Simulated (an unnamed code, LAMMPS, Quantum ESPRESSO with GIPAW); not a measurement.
# P2Si3Na8O15: from melt to NMR spectrum, part 2 of 3

LAMMPS, the unnamed code and Quantum ESPRESSO with GIPAW; PBE.

So far: Making the glass; DFT relaxation.

**3. Electric field gradients**

Quadrupolar couplings follow from the ground-state density, with its shape near the nuclei restored by PAW, so they come from a single point.

This step: DFT, PBE, plane waves, PAW, scalar-relativistic, field gradients; PAW set soft_1, on the relaxed atoms.

The input, input.yaml:

```yaml
crystal:
  lattice:
    - [8.03008118, 0.22486884, -0.01567159]
    - [0.22486884, 6.38413389, 0.15707145]
    - [-0.01567159, 0.15707145, 7.36632226]
  atoms:
    - { symbol: P, position: [0.92408753, 0.41822386, 0.23644478] }
    - { symbol: P, position: [0.29107236, 0.9269961, 0.33690388] }
[... 20 atom lines left out ...]
    - { symbol: O, position: [0.08215762, 0.4088812, 0.10600723] }
    - { symbol: O, position: [0.58180848, 0.22653865, 0.51979313] }
    - { symbol: O, position: [0.82114046, 0.62527943, 0.22117654] }
    - { symbol: O, position: [0.22440425, 0.07294321, 0.5057993] }
    - { symbol: O, position: [0.38922268, 1.06516325, 0.20343326] }
    - { symbol: O, position: [0.74175167, 0.38949126, 0.79390917] }
  symmetry: { detect: false }
kpoints:
  mp_grid: { grid: [2, 2, 2] }
scf:
  occupations: { method: fixed }
hamiltonian:
  xc: pbe
  pseudopotentials: { kind: paw, frozen_core: stored, paw: { folder: soft_1 } }
output:
  forces: true
  stress: true
  efg: { quadrupole_moments_barn: { Na: 0.104, O: -0.02558 } }
  write_density: true
  write_potential: true
  elf: true
  volumetric_format: npy
```

Launch:

```
> dft run input.yaml --threads 4 --pin off --max-ram 14336MiB --backend cpu --events-out ev --progress --plain --runs-dir out
```

The log of the run:

```text
[... set-up, SCF cycles and energies left out ...]
--- PAW observables at the nuclei: V_zz in 10²¹ V/m², potentials from the cell's mean, atoms counted from 1 ---
  atom   1  P  V_zz =    -6.250552   η = 0.6240   by run symmetry: not_imposed
            electrostatic potential = -1486.618869 V   contact ρ = none
  atom   2  P  V_zz =    +6.758540   η = 0.2777   by run symmetry: not_imposed
            electrostatic potential = -1487.455784 V   contact ρ = none
  atom   3  Si V_zz =    -5.527079   η = 0.6264   by run symmetry: not_imposed
            electrostatic potential = -1354.665267 V   contact ρ = none
  atom   4  Si V_zz =    -2.168769   η = 0.9925   by run symmetry: not_imposed
            electrostatic potential = -1353.293926 V   contact ρ = none
  atom   5  Si V_zz =    +5.412576   η = 0.2586   by run symmetry: not_imposed
            electrostatic potential = -1356.150625 V   contact ρ = none
  atom   6  Na V_zz =    +2.066644   η = 0.6615   by run symmetry: not_imposed   C_q = +5.1970 MHz
            electrostatic potential = -976.750210 V   contact ρ = none
  atom   7  Na V_zz =    +1.542572   η = 0.6331   by run symmetry: not_imposed   C_q = +3.8791 MHz
            electrostatic potential = -976.769423 V   contact ρ = none
  atom   8  Na V_zz =    +1.897666   η = 0.8452   by run symmetry: not_imposed   C_q = +4.7721 MHz
            electrostatic potential = -977.240538 V   contact ρ = none
  atom   9  Na V_zz =    -1.631431   η = 0.3764   by run symmetry: not_imposed   C_q = -4.1026 MHz
            electrostatic potential = -977.616132 V   contact ρ = none
  atom  10  Na V_zz =    +1.707692   η = 0.6805   by run symmetry: not_imposed   C_q = +4.2943 MHz
            electrostatic potential = -976.436367 V   contact ρ = none
  atom  11  Na V_zz =    -1.298978   η = 0.5682   by run symmetry: not_imposed   C_q = -3.2666 MHz
            electrostatic potential = -976.476441 V   contact ρ = none
  atom  12  Na V_zz =    +1.102975   η = 0.5363   by run symmetry: not_imposed   C_q = +2.7737 MHz
            electrostatic potential = -977.219979 V   contact ρ = none
  atom  13  Na V_zz =    +1.846086   η = 0.5564   by run symmetry: not_imposed   C_q = +4.6424 MHz
            electrostatic potential = -976.693080 V   contact ρ = none
  atom  14  O  V_zz =    +4.800881   η = 0.3713   by run symmetry: not_imposed   C_q = -2.9694 MHz
            electrostatic potential = -619.851734 V   contact ρ = none
  atom  15  O  V_zz =   +10.045571   η = 0.3488   by run symmetry: not_imposed   C_q = -6.2134 MHz
            electrostatic potential = -618.009882 V   contact ρ = none
  atom  16  O  V_zz =    +7.972610   η = 0.1432   by run symmetry: not_imposed   C_q = -4.9312 MHz
            electrostatic potential = -619.673656 V   contact ρ = none
  atom  17  O  V_zz =    +4.520681   η = 0.1324   by run symmetry: not_imposed   C_q = -2.7961 MHz
            electrostatic potential = -619.925610 V   contact ρ = none
  atom  18  O  V_zz =    +8.242306   η = 0.5111   by run symmetry: not_imposed   C_q = -5.0980 MHz
            electrostatic potential = -618.417370 V   contact ρ = none
  atom  19  O  V_zz =    +8.858089   η = 0.0171   by run symmetry: not_imposed   C_q = -5.4789 MHz
            electrostatic potential = -619.273103 V   contact ρ = none
  atom  20  O  V_zz =   +11.721349   η = 0.3760   by run symmetry: not_imposed   C_q = -7.2499 MHz
            electrostatic potential = -617.332803 V   contact ρ = none
  atom  21  O  V_zz =    +4.688933   η = 0.1104   by run symmetry: not_imposed   C_q = -2.9002 MHz
            electrostatic potential = -620.334108 V   contact ρ = none
  atom  22  O  V_zz =    +9.425922   η = 0.1784   by run symmetry: not_imposed   C_q = -5.8301 MHz
            electrostatic potential = -619.110717 V   contact ρ = none
  atom  23  O  V_zz =   +12.647278   η = 0.2666   by run symmetry: not_imposed   C_q = -7.8226 MHz
            electrostatic potential = -617.832291 V   contact ρ = none
  atom  24  O  V_zz =    +5.366731   η = 0.5045   by run symmetry: not_imposed   C_q = -3.3194 MHz
            electrostatic potential = -620.914263 V   contact ρ = none
  atom  25  O  V_zz =    +9.186026   η = 0.3037   by run symmetry: not_imposed   C_q = -5.6818 MHz
            electrostatic potential = -618.947425 V   contact ρ = none
  atom  26  O  V_zz =   +12.525916   η = 0.0386   by run symmetry: not_imposed   C_q = -7.7476 MHz
            electrostatic potential = -617.853009 V   contact ρ = none
  atom  27  O  V_zz =    +9.295601   η = 0.2423   by run symmetry: not_imposed   C_q = -5.7495 MHz
            electrostatic potential = -619.187830 V   contact ρ = none
  atom  28  O  V_zz =    +4.670939   η = 0.2690   by run symmetry: not_imposed   C_q = -2.8891 MHz
            electrostatic potential = -620.698316 V   contact ρ = none
--- Band table (eV; the first three rows and the last of 8) ---
[...]
```

The job ended after 12 s (4 threads of Arm Neoverse V1, shared host; peak memory 1.2 GiB).

The largest coupling is 7.8 MHz, on O23 (bridging P-O-Si).

Electrostatic potential energy in the ac plane at fractional y = 0.389, with atoms of P and Na and O within 0.2 Å of it. With pseudopotentials it is smooth inside the atoms' cores, unlike the true potential.

Values in eV, 11 rows by 16 columns, each cell a mean:
```
  6  -1 -14 -14   0   6   7   8   5   3   6   8   9  10   9   8
  7  -1 -14  -8   3   8   9   9   8   8   5 -18 -20   4  10   9
  7  -7 -21  -2   7   8   8   6   6   7   2 -28 -29   1  10   9
  4   3   2   7   8   8   7   5   4   5   7   5   6   9   9   6
  0   0   4   6   7   7   7   7   7   8   8   9   9   9   8   5
-30 -15   5   6   6   5   6   7   9  10  10  10   9   8   7 -10
-34 -16   6   6   1 -16 -16   2   8  10  10  10   8   5   0 -18
-12   3   7   5  -7 -40 -41  -6   6   8   9   9   6  -8 -31 -33
-20  -6   4   7   3  -9  -9   2   5   6   7   8   5 -16 -40 -41
-24 -37 -19   6   7   7   7   6   3   1   4   7   7   1 -12 -12
 -4 -19 -10   1   6   8   8   7   1  -8   0   6   8   8   7   6
```
Columns run along a (8.0 Å; values clipped at the 3rd and 97th percentile), rows up along c (7.4 Å). Atoms in or near the plane, at fractional coordinates: P at (0.92, 0.24), Na at (0.36, 0.31), O at (0.02, 0.43), O at (0.08, 0.11), O at (0.74, 0.79).

ELF in the ac plane at fractional y = 0.389, with atoms of P and Na and O within 0.2 Å of it. It is the smooth field of the valence electrons, not physical close to the nuclei.

Values, 11 rows by 16 columns, each cell a mean:
```
0.19 0.31 0.28 0.19 0.44 0.67 0.75 0.45 0.06 0.10 0.15 0.44 0.53 0.33 0.07 0.05
0.27 0.62 0.75 0.54 0.22 0.35 0.49 0.27 0.04 0.22 0.67 0.76 0.76 0.77 0.30 0.03
0.47 0.76 0.79 0.73 0.28 0.06 0.06 0.02 0.02 0.21 0.68 0.67 0.67 0.76 0.29 0.05
0.27 0.53 0.63 0.54 0.22 0.02 0.01 0.04 0.05 0.06 0.26 0.54 0.61 0.41 0.08 0.06
0.43 0.30 0.17 0.10 0.03 0.01 0.03 0.09 0.20 0.32 0.24 0.13 0.11 0.05 0.10 0.35
0.69 0.75 0.46 0.08 0.01 0.02 0.03 0.18 0.52 0.64 0.49 0.17 0.02 0.04 0.42 0.77
0.62 0.78 0.55 0.07 0.15 0.44 0.41 0.12 0.17 0.38 0.23 0.04 0.04 0.12 0.44 0.76
0.56 0.32 0.11 0.02 0.35 0.49 0.49 0.36 0.02 0.04 0.02 0.05 0.18 0.36 0.26 0.48
0.58 0.60 0.60 0.25 0.08 0.33 0.34 0.10 0.01 0.01 0.02 0.10 0.28 0.47 0.18 0.16
0.76 0.58 0.80 0.49 0.05 0.09 0.13 0.04 0.06 0.18 0.07 0.05 0.19 0.35 0.33 0.51
0.72 0.76 0.71 0.29 0.25 0.53 0.62 0.22 0.15 0.42 0.21 0.02 0.04 0.07 0.09 0.32
```
Columns run along a (8.0 Å), rows up along c (7.4 Å). Atoms in or near the plane, at fractional coordinates: P at (0.92, 0.24), Na at (0.36, 0.31), O at (0.02, 0.43), O at (0.08, 0.11), O at (0.74, 0.79).

**4. The SCF step for GIPAW**

gipaw.x reads the ground state of pw.x, so the SCF is repeated there with files that carry the core reconstruction and a tight threshold.

A patched development version of Quantum ESPRESSO. The PAW files were made with ld1.x from the pslibrary 1.0.0 recipes, with GIPAW reconstruction switched on.

The input, run_scf.py:

```
from ase import Atoms
from ase.calculators.espresso import Espresso, EspressoProfile

atoms = Atoms(
    ['P', 'P', 'Si', 'Si', 'Si', 'Na', 'Na', 'Na', 'Na', 'Na', 'Na', 'Na', 'Na', 'O', 'O', 'O', 'O', 'O', 'O', 'O', 'O', 'O', 'O', 'O', 'O', 'O', 'O', 'O'],
    cell=[
        [8.03008118, 0.22486884, -0.01567159],
        [0.22486884, 6.38413389, 0.15707145],
        [-0.01567159, 0.15707145, 7.36632226],
    ],
    scaled_positions=[
        [0.92408753, 0.41822386, 0.23644478],
        [0.29107236, 0.92699610, 0.33690388],
        [0.16968369, 0.50742539, 0.91134232],
        [0.06518651, 0.21449846, 0.58668215],
        [0.70405920, 0.17692075, 0.69216018],
        [1.00601571, 0.74886041, 0.53191532],
        [0.65859360, 0.95204451, 0.33793186],
        [0.50269266, 0.54305965, 0.66240621],
        [0.79178664, 0.68805838, 0.90382105],
        [0.36183832, 0.41264433, 0.31099449],
        [0.37855425, 0.90465858, 0.90801364],
        [0.58674060, 0.27709544, 0.03714627],
        [0.99199593, 1.02024548, 1.00937513],
        [0.36561330, 0.52032806, 0.95024846],
        [0.13911859, 0.30685380, 0.77085608],
        [0.13423735, 0.84977568, 0.25359941],
        [0.07326248, 0.72078249, 0.83628792],
        [0.90295351, 0.07811049, 0.61689499],
        [0.40473816, 0.74983951, 0.42873100],
        [0.02000744, 0.41179617, 0.43374045],
        [0.64892201, -0.00828501, 0.83731213],
        [0.83488999, 0.21982044, 0.21251465],
        [0.08215762, 0.40888120, 0.10600723],
        [0.58180848, 0.22653865, 0.51979313],
        [0.82114046, 0.62527943, 0.22117654],
        [0.22440425, 0.07294321, 0.50579930],
        [0.38922268, 1.06516325, 0.20343326],
        [0.74175167, 0.38949126, 0.79390917],
    ],
    pbc=True,
)
atoms.calc = Espresso(
    profile=EspressoProfile(command='mpirun -np 4 pw.x -nk 2', pseudo_dir='./'),
    pseudopotentials={
        'P': 'P.pbe-n-kjpaw_psl.1.0.0-gipaw.UPF',
        'Si': 'Si.pbe-n-kjpaw_psl.1.0.0-gipaw.UPF',
        'Na': 'Na.pbe-spn-kjpaw_psl.1.0.0-gipaw.UPF',
        'O': 'O.pbe-n-kjpaw_psl.1.0.0-gipaw.UPF',
    },
    input_data={
        'control': {'calculation': 'scf', 'prefix': 'x', 'outdir': './tmp/'},
        'system': {'ecutwfc': 70, 'ecutrho': 420, 'nbnd': 92, 'nosym': True},
        'electrons': {'conv_thr': 1.0e-09, 'mixing_beta': 0.7, 'electron_maxstep': 100},
    },
    kpts=(2, 2, 2),
    koffset=(1, 1, 1),
)
print('energy', atoms.get_potential_energy(), 'eV')
```

Launch:

```
> python run_scf.py
```

The log of the run:

```text
Warning: card &CELL ignored
Warning: card &FCP ignored
Warning: card &RISM ignored

     bravais-lattice index     =            0
     lattice parameter (alat)  =      15.1806  a.u.
     unit-cell volume          =    2544.5410 (a.u.)^3
     number of atoms/cell      =           28
     number of atomic types    =            4
     number of electrons       =       184.00
     number of Kohn-Sham states=           92
     kinetic-energy cutoff     =      70.0000  Ry
     charge density cutoff     =     420.0000  Ry
     scf convergence threshold =      1.0E-09
     mixing beta               =       0.7000
     number of iterations used =            8  plain     mixing
     Exchange-correlation= SLA-PW-PBX-PBC
                           (   1   4   3   4   0   0   0)
[...]
P                 5.00    30.97376     P ( 1.00)
     Si                4.00    28.08500     Si( 1.00)
     Na                9.00    22.98977     Na( 1.00)
     O                 6.00    15.99900     O ( 1.00)

     No symmetry found
[...]
number of k points=     4
[...]
Dense  grid:   369953 G-vectors     FFT dimensions: ( 100,  80,  96)

     Smooth grid:   201281 G-vectors     FFT dimensions: (  81,  72,  75)

     Check: negative core charge=   -0.000001

     Initial potential from superposition of free atoms

     starting charge     183.9477, renormalised to     184.0000
     Starting wfcs are  120 randomized atomic wfcs

     Self-consistent Calculation

     iteration #  1     ecut=    70.00 Ry     beta= 0.70
     Davidson diagonalization with overlap
     ethr =  1.00E-02,  avg # of iterations =  2.0

     total energy              =   -1747.30149975 Ry
     estimated scf accuracy    <       8.30983183 Ry

     iteration #  2     ecut=    70.00 Ry     beta= 0.70
     Davidson diagonalization with overlap
     ethr =  4.52E-03,  avg # of iterations =  6.0

     total energy              =   -1751.50960306 Ry
     estimated scf accuracy    <       8.31595549 Ry

     iteration #  3     ecut=    70.00 Ry     beta= 0.70
     Davidson diagonalization with overlap
     ethr =  4.52E-03,  avg # of iterations =  2.0

     total energy              =   -1750.70135437 Ry
     estimated scf accuracy    <       2.08558499 Ry

     iteration #  4     ecut=    70.00 Ry     beta= 0.70
     Davidson diagonalization with overlap
     ethr =  1.13E-03,  avg # of iterations =  6.0

     total energy              =   -1752.63039765 Ry
     estimated scf accuracy    <       1.64292037 Ry

     iteration #  5     ecut=    70.00 Ry     beta= 0.70
     Davidson diagonalization with overlap
     ethr =  8.93E-04,  avg # of iterations =  1.0

     total energy              =   -1752.17374909 Ry
     estimated scf accuracy    <       0.75236199 Ry

     iteration #  6     ecut=    70.00 Ry     beta= 0.70
     Davidson diagonalization with overlap
     ethr =  4.09E-04,  avg # of iterations =  7.0

     total energy              =   -1752.52852454 Ry
     estimated scf accuracy    <       0.39958943 Ry

[...]
total energy              =   -1752.61820488 Ry
[...]
iteration # 38     ecut=    70.00 Ry     beta= 0.70
     Davidson diagonalization with overlap
     ethr =  9.49E-13,  avg # of iterations = 10.0

     total energy              =   -1752.61820489 Ry
     estimated scf accuracy    <          9.6E-09 Ry

     iteration # 39     ecut=    70.00 Ry     beta= 0.70
     Davidson diagonalization with overlap
     ethr =  9.49E-13,  avg # of iterations =  2.5

     total energy              =   -1752.61820489 Ry
     estimated scf accuracy    <          5.4E-09 Ry

     iteration # 40     ecut=    70.00 Ry     beta= 0.70
     Davidson diagonalization with overlap
     ethr =  9.49E-13,  avg # of iterations =  6.0

     End of self-consistent calculation
     [one-electron energies left out]

!    total energy              =   -1752.61820489 Ry
     total all-electron energy =     -7967.633444 Ry
     estimated scf accuracy    <          1.7E-10 Ry

     The total energy is the sum of the following terms:
     one-electron contribution =    -810.65964059 Ry
     hartree contribution      =     501.71558975 Ry
     xc contribution           =    -259.83224525 Ry
     ewald contribution        =    -728.22519995 Ry
     one-center paw contrib.   =    -455.61670886 Ry

     convergence has been achieved in  40 iterations
[...]
JOB DONE.
```

Hardware: 4 MPI ranks.

(Continued in part 3 of 3.)

[Banner, clock, file and message-heading lines were taken out of the pw.x and gipaw.x logs.]

[Logs are printed without paths, hosts, clocks, repeated set-up lines and the standing remarks that a program may print on its own settings, such as how far it seeks lower states.]

[Hosts, paths, dates, database ids (printed as entryN), source tags and the programs' standing remarks are cut or masked in the printed files.]

[Where a shifted k mesh is named, it is that of the shielding runs; field gradients and relaxations by the unnamed code can have run on the unshifted mesh.]

[This study's Quantum ESPRESSO runs used a patched development version (8.0dev).]
